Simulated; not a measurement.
Records of electronic-structure calculations.

CsSnI3 (model cell, started as cubic perovskite with Sn in the octahedra): from the cell to its phonons. Symmetry: Pm-3m, No. 221, cubic system. Conventional cell: a = 6.035 Å, b = 6.035 Å, c = 6.035 Å, α = 90.00°, β = 90.00°, γ = 90.00°. Nearest to Cs lie 12 I at 4.27 Å. Nearest to Sn lie 6 I at 3.02 Å. Nearest to I lie 2 Sn at 3.02 Å and 4 Cs at 4.27 Å. Farther neighbours and most contacts between anions are not listed. The calculation used DFT LDA, scalar-relativistic, plane waves, PAW; PAW set soft_1, with cutoff 420 eV, 6×6×6 k-mesh, 2×2×2 q-mesh, Methfessel-Paxton occupations, smearing width 0.2 eV, PAW set soft 1 in one of its runs. The space group (within 0.01 Å) is Pm-3m, the volume per atom is 44.0 Å³ and the electronic character is no gap on this mesh. The highest optical mode at the zone centre (no LO-TO term) is 87.0 cm⁻¹ and the lowest optical zone-centre mode is 5.1 cm⁻¹. The lowest mode on the q mesh (acoustic modes at Γ apart) is -23.9 cm⁻¹. The highest frequency on the path or at a solved wavevector is 129 cm⁻¹. For “imaginary modes on the 2×2×2 q mesh” the answer is yes. It took 2 runs, 5.8 min in all on 8 threads of Arm Neoverse V1, shared host (the runs of this entry). Modes are clearly imaginary (beyond 10i cm⁻¹) at 2 of the 4 irreducible wavevectors, most at q = (0, -0.5, -0.5) (23.9i cm⁻¹), so this structure is not a minimum of the energy. The optical modes at Γ span 5 to 87 cm⁻¹. The structure was built from a prototype and need not be the compound's stable phase. The program's warnings: phonon interpolation lacks dipole term, unresolved pair at count and vibrations at or below zero. With no gap, or one that is small against the smearing, the frequencies hang on the k mesh and the smearing, most of all near Kohn anomalies. A semilocal functional can close a gap that the real compound would have, so the metallic treatment may be an artefact of the level. Spin-orbit coupling is left out, which can matter for the heavy elements here. The PAW files were made for PBE and serve the other functionals too. The starting cell was built on a prototype and not taken from a measurement, so the phase need not exist. An optical mode within 15 cm⁻¹ of zero is at the mercy of small errors in the force constants, and even its sign is uncertain. These are harmonic frequencies at zero temperature: anharmonic shifts, linewidths and thermal expansion are left out.

```xyz
5
Lattice="6.0350 0.0000 0.0000 0.0000 6.0350 0.0000 0.0000 0.0000 6.0350" Properties=species:S:1:pos:R:3 pbc="T T T"
Cs    0.0000    0.0000    0.0000
Sn    3.0175    3.0175    3.0175
I     3.0175    3.0175    0.0000
I     3.0175    0.0000    3.0175
I     0.0000    3.0175    3.0175
```

[Logs are printed without paths, hosts, clocks, repeated set-up lines and the standing remarks that a program may print on its own settings, such as how far it seeks lower states.]

[Hosts, paths, dates, database ids (printed as entryN), source tags and the programs' standing remarks are cut or masked in the printed files.]
